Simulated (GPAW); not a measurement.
Entries from a set of simulations; values are calculated unless marked as measured.

**2H-CrSe2 monolayer in an electric field**

The cell holds 3 atoms: 2 Se and 1 Cr. Its edges and angles: a = 3.210 Å, b = 3.210 Å, c = 17.149 Å, α = 90.0°, β = 90.0°, γ = 120.0°. Vacuum lies along c.

```xyz
3
Lattice="3.2102 0.0000 0.0000 -1.6051 2.7801 0.0000 0.0000 0.0000 17.1495" Properties=species:S:1:pos:R:3
Se    0.0000    1.8534    7.0000
Cr    0.0000    0.0000    8.5747
Se    0.0000    1.8534   10.1495
```

* method: GPAW, PAW setups; slab in vacuum (and 2 further levels or steps)
* program: GPAW 26.7.0
* settings of one run: mode pw, cutoff 400 eV, PBE, k mesh (12, 12), fermi-dirac smearing, smearing width 0.05 eV, nbands 160, dipole on, probe 4.8 Å, vac 7 Å
* cost: 9 runs, 12 min in all on 1 thread of Arm Neoverse V1, shared host (the runs of this entry)
* notes: This run has no spin polarisation, although Cr can carry a moment. The runs had no spin polarisation, so a magnetic state, which thin layers of d-metal atoms can have, wasn’t tested. The layer’s cell and atoms come from the relaxation; spin-orbit coupling and temperature are left out.
* work function, both faces (Fermi level placed in the gap by the smearing): 4.91 eV
* ionisation energy from the upper face (highest filled level on the mesh): 5.28 eV
* electron affinity from the upper face (lowest empty Kohn-Sham level on the mesh): 4.53 eV
* dipole along the normal: 2.3e-5 e Å, near the numerical noise
* induced dipole per field: 0.271 e Å per V/Å
* out-of-plane polarisability per area, α/(ε0 A): 5.49 Å

The field induces 0.271 e Å per V/Å, a polarisable thickness α/(ε0 A) of 5.49 Å beside 3.15 Å between the outermost nuclei. A perfect conductor would give the distance between its two image planes; a dielectric of thickness t gives t(1 - 1/ε). The levels nearest the Fermi level on the mesh lie 0.742 eV apart, so the slab is gapped there: the smearing puts the Fermi level inside the gap, and from either face the ionisation energy is the work function plus 0.37 eV. Both are Kohn-Sham levels on the mesh, and semilocal gaps are too small, so the affinity tends to come out too large and the ionisation energy too small.

[Logs are printed without paths, hosts, clocks, repeated set-up lines and the standing remarks that a program may print on its own settings, such as how far it seeks lower states.]

[Hosts, paths, dates, database ids (printed as entryN), source tags and the programs' standing remarks are cut or masked in the printed files.]
